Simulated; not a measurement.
# SiC/Be2C/TiB2: a contact from a semiconductor to a metal

Aim: where the metal's Fermi level sits in the semiconductor's gap in SiC/Be2C/TiB2, and what the stack passes. The semiconductor is SiC zinc blende(111), undoped, with its far face capped by hydrogen, and the metal is TiB2 AlB2(0001), with Be2C fluorite(111) between them (whole trilayers). After relaxation the nearest pair at the metal is Ti–Be at 2.44 Å, at a slant. The common net has a side of 3.062 Å, which strains the semiconductor by -1.1 %, the layer between by +0.0 % and the metal by +1.1 %, against typed lattice constants near PBE's. The first steps treat the bulk crystals alone.

Program: an electronic-structure code. Level of theory: PBE DFT, plane waves, PAW files, in the first sound run; inputs show where later runs differ. Results are calculated unless marked as measured.

### Step 1. Set-up

Symmetry: R3m, No. 160, trigonal system. Conventional cell: a = 3.062 Å, b = 3.062 Å, c = 7.647 Å, α = 90.00°, β = 90.00°, γ = 120.00°. Nearest to Si lie 4 C at 1.88 to 1.91 Å. Nearest to C lie 4 Si at 1.88 to 1.91 Å. Farther neighbours are not listed.

### Step 2. The strained electrode, 6 atoms, electrode SiC zinc blende(111)

The electrode is held to the junction's net and relaxed along the normal; its spacing is used for the ideal lead layers.

Contents of input.yaml:

```yaml
crystal:
  lattice:
    - [3.062, 0.0, 0.0]
    - [-1.531, 2.6517697864, 0.0]
    - [0.0, 0.0, 7.6466139985]
  atoms:
    - { symbol: Si, position: [0.0, 0.0, 0.0] }
    - { symbol: C, position: [0.0, 0.0, 0.25] }
    - { symbol: Si, position: [0.3333333333, 0.6666666667, 0.3333333333] }
    - { symbol: C, position: [0.3333333333, 0.6666666667, 0.5833333333] }
    - { symbol: Si, position: [0.6666666667, 0.3333333333, 0.6666666667] }
    - { symbol: C, position: [0.6666666667, 0.3333333333, 0.9166666667] }
kpoints:
  mp_grid: { grid: [12, 12, 4] }
scf:
  occupations: { method: fermi_dirac, width: 0.1 }
  max_iter: 150
hamiltonian:
  xc: pbe
relax:
  f_tol: 0.01
  max_steps: 40
  cell: { fix: [a, b, angles] }
```

Command:

```
dft run input.yaml --threads 4 --pin off --max-ram 16384MiB --backend cpu --events-out ev --progress --plain --runs-dir out
```

Numbers of over 12 decimals in the logs are rounded to 6 here.

Log:

```text
Engine: dft, aarch64-unknown-linux-gnu
Pseudopotentials: kind: paw
Pseudopotential: Si, paw, valence charge 4, recommended cutoff 420 eV (normal), Si.paw
Pseudopotential: C, paw, valence charge 4, recommended cutoff 420 eV (normal), C.paw
Functional definition: PBE
  parameter kappa = 0.804
  parameter beta = 0.066725
  exchange = pbe_x(kappa = kappa, mu = beta*pi^2/3)
  correlation = pbe_c(beta = beta)
Crystal: 6 atoms, lattice volume = 62.088 Å³
Basis set: ecut = 420 eV, 1213 PW (Γ), exchange–correlation on 48×48×108 points (8 copies of the dense FFT grid, shifted against one another)
Bands: 18, of which v1, the nominal top of the filled ones, is band 12 counted from 1 (11 counted from 0)
Symmetry: 18 space group operations
Space group: R3m (ITA 160), of the structure as read, at distance tolerance 4.0e-5 Å
k-points: 69 of 576 (time reversal used)
Non-local potential: Si, projectors of the file, l = 0: 2, l = 1: 2, l = 2: 2
Non-local potential: C, projectors of the file, l = 0: 2, l = 1: 2, l = 2: 1
PAW form: soft (Blöchl's): semilocal exchange-correlation on the pseudo side does not see the compensation charge
PAW one-centre angular grid: Si, 110 points (default); XC on 64 Gauss nodes
PAW one-centre angular grid: C, 110 points (default); XC on 64 Gauss nodes
Initial density: superposition of atomic densities (neutral atoms: chi_scale 0, normalization atom), corrected by the library's trained network
Initial wavefunctions: pseudopotential atomic-orbital guess
Functional: x = pbe(κ = 0.804, μ = 0.219515), c = pbe(β = 0.066725)
SCF iter   1: F=—  HF=-2661.445163 eV  |F-HF|=—  |Δ(HF+E_count)|=         —  Δρ=2.25e-3  dr2=3.21e-3  ethr=1.77e-3  ⟨swp⟩=5.8  Hψ=7201  notcnv=0
preconditioner: auto → none  [insulator: Δε(μ)=1.292 eV  Ē_g=11.957 eV  σ=0.100 eV  W_gap=1.00  n_scr=4 (ndim 8)  ℏωp=23.1 eV  f_vac=0.000  D(μ)=0.00/eV (n_scr^D=0)  ε∞_Penn≈4.7]
SCF iter   2: F=—  HF=-2661.445259 eV  |F-HF|=—  |Δ(HF+E_count)|=   9.58e-5  Δρ=5.54e-4  dr2=5.37e-5  ethr=1.34e-5  ⟨swp⟩=2.3  Hψ=2575  notcnv=0
SCF iter   3: F=—  HF=-2661.445442 eV  |F-HF|=—  |Δ(HF+E_count)|=   1.83e-4  Δρ=2.57e-4  dr2=1.11e-5  ethr=2.24e-7  ⟨swp⟩=2.8  Hψ=1979  notcnv=0
iter 4 did not close the SCF: its close was put off for the readings that it lacked (scf_convergence_deferred on its scf_iter line)
SCF iter   4: F=-2661.445487 eV  HF=-2661.445487 eV  |F-HF|=1.77e-7  |Δ(HF+E_count)|=   4.53e-5  Δρ=1.35e-5  dr2=5.08e-8  ethr=4.62e-8  ⟨swp⟩=2.0  Hψ=1946  notcnv=0
iter 5 did not close the SCF: its close was put off for the readings that it lacked (scf_convergence_deferred on its scf_iter line)
SCF iter   5: F=-2661.445487 eV  HF=-2661.445487 eV  |F-HF|=8.09e-10  |Δ(HF+E_count)|=   1.98e-7  Δρ=1.78e-6  dr2=1.58e-9  ethr=2.12e-10  ⟨swp⟩=2.0  Hψ=1970  notcnv=0
SCF iter   6: F=-2661.445487 eV  HF=-2661.445487 eV  |F-HF|=9.23e-11  |Δ(HF+E_count)|=   1.06e-9  Δρ=4.27e-7  dr2=6.74e-11  ethr=6.57e-12  ⟨swp⟩=1.3  Hψ=3547  notcnv=0
SCF 1 converged in 6 iterations: F = -2661.445487 eV  dr2 = 6.74e-11
  greatest PAW one-centre occupation: 0.645 electrons in one spin orbital (limit 2), on the C atom at site 5 (counted from 0), in its partial waves of l = 0
relax step   1: F+E_penalty+E_count = -2661.44548731 eV  Δ(F+E_penalty+E_count) = +0.000e0 eV  max|allowed force component| = 1.678e-1 eV/Å  Δτ_max = 0.0000 Å  P = +3.336 GPa  Ω = 62.088 Å³  fix = [a, b, alpha, beta, gamma]  reactions: a +6.807, b +6.807 GPa  (6 SCF iters, dr2 threshold 1.00e-7 eV, accepted)
Crystal: 6 atoms, lattice volume = 61.856 Å³
Initial density: handed on by an earlier stage of this run
Initial wavefunctions: those handed on with the density
iter 1 solved again at ethr=3.42e-6 eV; its pass at ethr=3.10e-3 eV (dr2=8.20e-4 eV) is discarded
SCF iter   1: F=—  HF=-2661.449969 eV  |F-HF|=—  |Δ(HF+E_count)|=         —  Δρ=1.14e-3  dr2=8.77e-4  ethr=3.42e-6  ⟨swp⟩=2.8  Hψ=6910  notcnv=0
preconditioner: auto → none  [insulator: Δε(μ)=1.330 eV  Ē_g=12.000 eV  σ=0.100 eV  W_gap=1.00  n_scr=4 (ndim 8)  ℏωp=23.1 eV  f_vac=0.000  D(μ)=0.00/eV (n_scr^D=0)  ε∞_Penn≈4.7]
SCF iter   2: F=—  HF=-2661.449683 eV  |F-HF|=—  |Δ(HF+E_count)|=   2.86e-4  Δρ=2.84e-4  dr2=3.79e-5  ethr=3.42e-6  ⟨swp⟩=2.1  Hψ=1889  notcnv=0
SCF iter   3: F=—  HF=-2661.449708 eV  |F-HF|=—  |Δ(HF+E_count)|=   2.57e-5  Δρ=7.86e-5  dr2=2.00e-6  ethr=1.58e-7  ⟨swp⟩=2.2  Hψ=2088  notcnv=0
iter 4 did not close the SCF: its close was put off for the readings that it lacked (scf_convergence_deferred on its scf_iter line)
SCF iter   4: F=-2661.449709 eV  HF=-2661.449709 eV  |F-HF|=3.01e-8  |Δ(HF+E_count)|=   1.20e-7  Δρ=1.21e-5  dr2=3.70e-8  ethr=8.33e-9  ⟨swp⟩=2.0  Hψ=2070  notcnv=0
iter 5 did not close the SCF: its close was put off for the readings that it lacked (scf_convergence_deferred on its scf_iter line)
SCF iter   5: F=-2661.449709 eV  HF=-2661.449709 eV  |F-HF|=7.31e-10  |Δ(HF+E_count)|=   3.32e-8  Δρ=1.43e-6  dr2=6.96e-10  ethr=1.54e-10  ⟨swp⟩=2.8  Hψ=2153  notcnv=0
SCF iter   6: F=-2661.449709 eV  HF=-2661.449709 eV  |F-HF|=2.27e-11  |Δ(HF+E_count)|=  8.55e-10  Δρ=2.47e-7  dr2=1.65e-11  ethr=2.90e-12  ⟨swp⟩=1.0  Hψ=3538  notcnv=0
SCF 2 converged in 6 iterations: F = -2661.449709 eV  dr2 = 1.65e-11
  greatest PAW one-centre occupation: 0.646 electrons in one spin orbital (limit 2), on the C atom at site 5 (counted from 0), in its partial waves of l = 0
relax step   2: F+E_penalty+E_count = -2661.44970862 eV  Δ(F+E_penalty+E_count) = -4.221e-3 eV  max|allowed force component| = 1.376e-1 eV/Å  Δτ_max = 0.0001 Å  P = +4.158 GPa  Ω = 61.856 Å³  energy of the carried Pulay correction = +4.177e-4 eV  fix = [a, b, alpha, beta, gamma]  reactions: a +6.979, b +6.979 GPa  (6 SCF iters, dr2 threshold 6.00e-7 eV, accepted)
Crystal: 6 atoms, lattice volume = 61.717 Å³
iter 1 solved again at ethr=2.31e-6 eV; its pass at ethr=3.10e-3 eV (dr2=5.53e-4 eV) is discarded
SCF iter   1: F=—  HF=-2661.451953 eV  |F-HF|=—  |Δ(HF+E_count)|=         —  Δρ=1.02e-3  dr2=6.25e-4  ethr=2.31e-6  ⟨swp⟩=2.7  Hψ=6809  notcnv=0
preconditioner: auto → none  [insulator: Δε(μ)=1.315 eV  Ē_g=12.016 eV  σ=0.100 eV  W_gap=1.00  n_scr=4 (ndim 8)  ℏωp=23.2 eV  f_vac=0.000  D(μ)=0.00/eV (n_scr^D=0)  ε∞_Penn≈4.7]
SCF iter   2: F=—  HF=-2661.451720 eV  |F-HF|=—  |Δ(HF+E_count)|=   2.33e-4  Δρ=2.84e-4  dr2=3.46e-5  ethr=2.31e-6  ⟨swp⟩=2.4  Hψ=1945  notcnv=0
SCF iter   3: F=—  HF=-2661.451729 eV  |F-HF|=—  |Δ(HF+E_count)|=   9.67e-6  Δρ=6.49e-5  dr2=1.22e-6  ethr=1.44e-7  ⟨swp⟩=2.6  Hψ=2050  notcnv=0
iter 4 did not close the SCF: its close was put off for the readings that it lacked (scf_convergence_deferred on its scf_iter line)
SCF iter   4: F=-2661.451729 eV  HF=-2661.451729 eV  |F-HF|=7.45e-9  |Δ(HF+E_count)|=   3.54e-8  Δρ=1.21e-5  dr2=4.23e-8  ethr=5.10e-9  ⟨swp⟩=2.1  Hψ=2046  notcnv=0
iter 5 did not close the SCF: its close was put off for the readings that it lacked (scf_convergence_deferred on its scf_iter line)
SCF iter   5: F=-2661.451729 eV  HF=-2661.451729 eV  |F-HF|=4.53e-10  |Δ(HF+E_count)|=   1.23e-8  Δρ=1.26e-6  dr2=5.01e-10  ethr=1.76e-10  ⟨swp⟩=2.2  Hψ=2077  notcnv=0
SCF iter   6: F=-2661.451729 eV  HF=-2661.451729 eV  |F-HF|=1.64e-11  |Δ(HF+E_count)|=  5.22e-10  Δρ=2.13e-7  dr2=1.12e-11  ethr=2.09e-12  ⟨swp⟩=1.0  Hψ=3520  notcnv=0
SCF 3 converged in 6 iterations: F = -2661.451729 eV  dr2 = 1.12e-11
relax step   3: F+E_penalty+E_count = -2661.45172934 eV  Δ(F+E_penalty+E_count) = -2.021e-3 eV  max|allowed force component| = 3.960e-2 eV/Å  Δτ_max = 0.0022 Å  P = +4.638 GPa  Ω = 61.717 Å³  energy of the carried Pulay correction = +6.682e-4 eV  fix = [a, b, alpha, beta, gamma]  reactions: a +6.914, b +6.914 GPa  (6 SCF iters, dr2 threshold 6.00e-7 eV, accepted)
[...]
relax step   4: F+E_penalty+E_count = -2661.45183903 eV  Δ(F+E_penalty+E_count) = -1.097e-4 eV  max|allowed force component| = 3.415e-3 eV/Å  Δτ_max = 0.0010 Å  P = +4.568 GPa  Ω = 61.733 Å³  energy of the carried Pulay correction = +6.391e-4 eV  fix = [a, b, alpha, beta, gamma]  reactions: a +6.820, b +6.820 GPa  (6 SCF iters, dr2 threshold 9.80e-8 eV, accepted)
[...]
relax step   5: F+E_penalty+E_count = -2661.45182716 eV  Δ(F+E_penalty+E_count) = +1.187e-5 eV  max|allowed force component| = 4.087e-5 eV/Å  Δτ_max = 0.0001 Å  P = +4.537 GPa  Ω = 61.741 Å³  energy of the carried Pulay correction = +6.243e-4 eV  fix = [a, b, alpha, beta, gamma]  reactions: a +6.804, b +6.804 GPa  (6 SCF iters, dr2 threshold 1.02e-8 eV, accepted)
Initial wavefunctions: pseudopotential atomic-orbital guess (no wavefunctions were taken with the density)
iter 1 solved again at ethr=7.74e-8 eV; its pass at ethr=3.10e-3 eV (dr2=1.86e-5 eV) is discarded
SCF iter   1: F=—  HF=-2661.451238 eV  |F-HF|=—  |Δ(HF+E_count)|=         —  Δρ=2.79e-5  dr2=6.69e-8  ethr=7.74e-8  ⟨swp⟩=3.0  Hψ=10496  notcnv=0
preconditioner: auto → none  [insulator: Δε(μ)=1.304 eV  Ē_g=12.010 eV  σ=0.100 eV  W_gap=1.00  n_scr=4 (ndim 8)  ℏωp=23.2 eV  f_vac=0.000  D(μ)=0.00/eV (n_scr^D=0)  ε∞_Penn≈4.7]
SCF iter   2: F=—  HF=-2661.451256 eV  |F-HF|=—  |Δ(HF+E_count)|=   1.78e-5  Δρ=1.42e-5  dr2=1.56e-8  ethr=2.79e-10  ⟨swp⟩=2.1  Hψ=2078  notcnv=0
SCF iter   3: F=—  HF=-2661.451256 eV  |F-HF|=—  |Δ(HF+E_count)|=   5.81e-8  Δρ=2.75e-6  dr2=7.77e-10  ethr=6.51e-11  ⟨swp⟩=2.1  Hψ=2040  notcnv=0
iter 4 did not close the SCF: its close was put off for the readings that it lacked (scf_convergence_deferred on its scf_iter line)
SCF iter   4: F=-2661.451256 eV  HF=-2661.451256 eV  |F-HF|=2.27e-11  |Δ(HF+E_count)|=   2.24e-9  Δρ=4.68e-7  dr2=5.34e-11  ethr=3.24e-12  ⟨swp⟩=2.6  Hψ=2119  notcnv=0
iter 5 did not close the SCF: its close was put off for the readings that it lacked (scf_convergence_deferred on its scf_iter line)
SCF iter   5: F=-2661.451256 eV  HF=-2661.451256 eV  |F-HF|=1.82e-12  |Δ(HF+E_count)|=  3.09e-11  Δρ=1.60e-7  dr2=7.02e-12  ethr=1.00e-12  ⟨swp⟩=1.0  Hψ=1242  notcnv=0
SCF iter   6: F=-2661.451256 eV  HF=-2661.451256 eV  |F-HF|=9.09e-13  |Δ(HF+E_count)|=  9.09e-13  Δρ=2.46e-8  dr2=1.91e-13  ethr=1.00e-12  ⟨swp⟩=2.8  Hψ=3834  notcnv=0
SCF 6 converged in 6 iterations: F = -2661.451256 eV  dr2 = 1.91e-13
relax step   6: F+E_penalty+E_count = -2661.45125563 eV  Δ(F+E_penalty+E_count) = +5.715e-4 eV  max|allowed force component| = 2.726e-5 eV/Å  Δτ_max = 0.0000 Å  P = +4.521 GPa  Ω = 61.741 Å³  fix = [a, b, alpha, beta, gamma]  reactions: a +6.795, b +6.795 GPa  stress off target by 2.77e-2 GPa on what of the cell is left free  SCF on the basis re-selected at this cell (its energy is not comparable with the rows above)  (6 SCF iters)
basis re-selected at this cell: Δ(F+E_penalty+E_count) = +5.715e-4 eV, ΔP = -0.016 GPa vs the last step (what re-selecting the basis moved, of the pressure what is left beyond the Pulay correction that the steps carried, after the strain that the cell walked since its last selection, with what the two solves' SCF thresholds leave and, on support functions, any second-order correction that the steps lacked; it is no m [...]
SCF converged after 6 iterations
Free energy (F): -2661.451256 eV
Harris-Foulkes:  -2661.451256 eV  (|F-HF|=9.09e-13)
Internal energy: -2661.451193 eV  (E = F + TS)
E sigma→0 (E₀):  -2661.451224 eV
Entropy (-TS):   -0.000063 eV (-0.010 meV/atom)
Fermi energy:    10.323045 eV
--- Per-component energies (eV) ---
  E_band       = 87.397049
  E_kinetic    = 408.053355
  E_local      = -312.239652  (includes V_loc(G=0)·N_el)
  E_nonlocal   = 155.758674
  E_hartree    = 96.016873
  E_xc         = -316.800247
  E_vxc        = -328.487491  (∫ρ·V_xc dr)
  E_paw        = -1836.350423  (= ΣΔE_a)
  E_vpaw       = -27.721629  (= ΣTr[D̂ρ^β])
  E_aug_tail   = 0.000039  (compensation charges beyond the density's cutoff)
  E_ewald      = -855.889812
  E_smearing   = -0.000063  (= −TS)
  E_closure    = -0.000000  (closes the sum)
  Σ components = -2661.451256   (vs F -2661.451256, Δ=0.00e0)
--- Forces (eV/Å), atoms counted from 1 ---
  atom   1  Si     0.00000000    -0.00000000    -0.00002702
  atom   2  C      0.00000000     0.00000000     0.00002751
  atom   3  Si     0.00000000    -0.00000000    -0.00002702
  atom   4  C      0.00000000     0.00000000     0.00002751
  atom   5  Si    -0.00000000    -0.00000000    -0.00002702
  atom   6  C      0.00000000     0.00000000     0.00002751
  max |Σ_I F_I| component: 1.47e-6 eV/Å
--- Stress (GPa, compression-positive) ---
        6.795109      -0.000000      -0.000000
        0.000000       6.795109      -0.000000
       -0.000000      -0.000000      -0.027690
  P = ⅓ Tr σ = 4.5208 GPa (45.208 kbar)
--- Relaxed structure (5 steps of the walk, 5 accepted, 1 SCFs on fresh bases) ---
  F+E_penalty+E_count = -2661.45125563 eV   max|allowed force component| = 2.726e-5 eV/Å   (the final SCF, on the basis selected at the relaxed cell)
  cell:  # Å, volume = 61.7409 Å³
    - [3.062000, 0, 0]
    - [-1.531000, 2.651770, 0]
    - [0, 0, 7.603824]
  atoms:
    - { symbol: Si, position: [0, 0, 0.000448966] }
    - { symbol: C, position: [0, 0, 0.249551] }
    - { symbol: Si, position: [0.333333, 0.666667, 0.333782] }
    - { symbol: C, position: [0.333333, 0.666667, 0.582884] }
    - { symbol: Si, position: [0.666667, 0.333333, 0.667116] }
    - { symbol: C, position: [0.666667, 0.333333, 0.916218] }
```

It took 9.1 s on 4 threads of Arm Neoverse V2, shared host; peak memory 0.42 GiB.

The steps of the relaxation:

```
step  energy less that of the first step (eV)  largest force component (eV/Å)  pressure (GPa)  volume (Å³)
   1                                   0.0000                          0.1678            3.34        62.09
   2                                  -0.0042                          0.1376            4.16        61.86
   3                                  -0.0062                          0.0396            4.64        61.72
   4                                  -0.0064                          0.0034            4.57        61.73
   5                                  -0.0063                          0.0000            4.54        61.74
  6*                                  -0.0058                          0.0000            4.52        61.74
```

Relaxation steps marked * repeat the geometry before them on a plane-wave basis chosen anew for their cell, so energy and pressure can jump there.

The run keeps the 18 symmetry operations that it works with, so distortions that break them were not tested.

```
conventional cell, symmetrised  before  after  change
                         a (Å)   3.062  3.062  +0.0 %
                         b (Å)   3.062  3.062  +0.0 %
                         c (Å)   7.647  7.604  -0.6 %
              volume (Å³/atom)   10.35  10.29  -0.6 %
```

Final coordinates:

```cif
data_structure
_symmetry_space_group_name_H-M 'P 1'
_symmetry_Int_Tables_number 1
_cell_length_a 3.0620
_cell_length_b 3.0620
_cell_length_c 7.6038
_cell_angle_alpha 90.000
_cell_angle_beta 90.000
_cell_angle_gamma 120.000
_cell_volume 61.74
loop_
_atom_site_label
_atom_site_type_symbol
_atom_site_fract_x
_atom_site_fract_y
_atom_site_fract_z
_atom_site_occupancy
Si1 Si 0.00000 0.00000 0.00045 1
C2 C 0.00000 0.00000 0.24955 1
Si3 Si 0.33333 0.66667 0.33378 1
C4 C 0.33333 0.66667 0.58288 1
Si5 Si 0.66667 0.33333 0.66712 1
C6 C 0.66667 0.33333 0.91622 1
```

Numbers from this step:

```
free energy  : -2661.4513 eV
Fermi energy : 10.32 eV
pressure     : 4.521 GPa
```

The relaxation ends with a largest force component of 2.7e-5 eV/Å.

[end of part 1 of 5]

[Logs are printed without paths, hosts, clocks, repeated set-up lines and the standing remarks that a program may print on its own settings, such as how far it seeks lower states.]

[Hosts, paths, dates, database ids (printed as entryN), source tags and the programs' standing remarks are cut or masked in the printed files.]
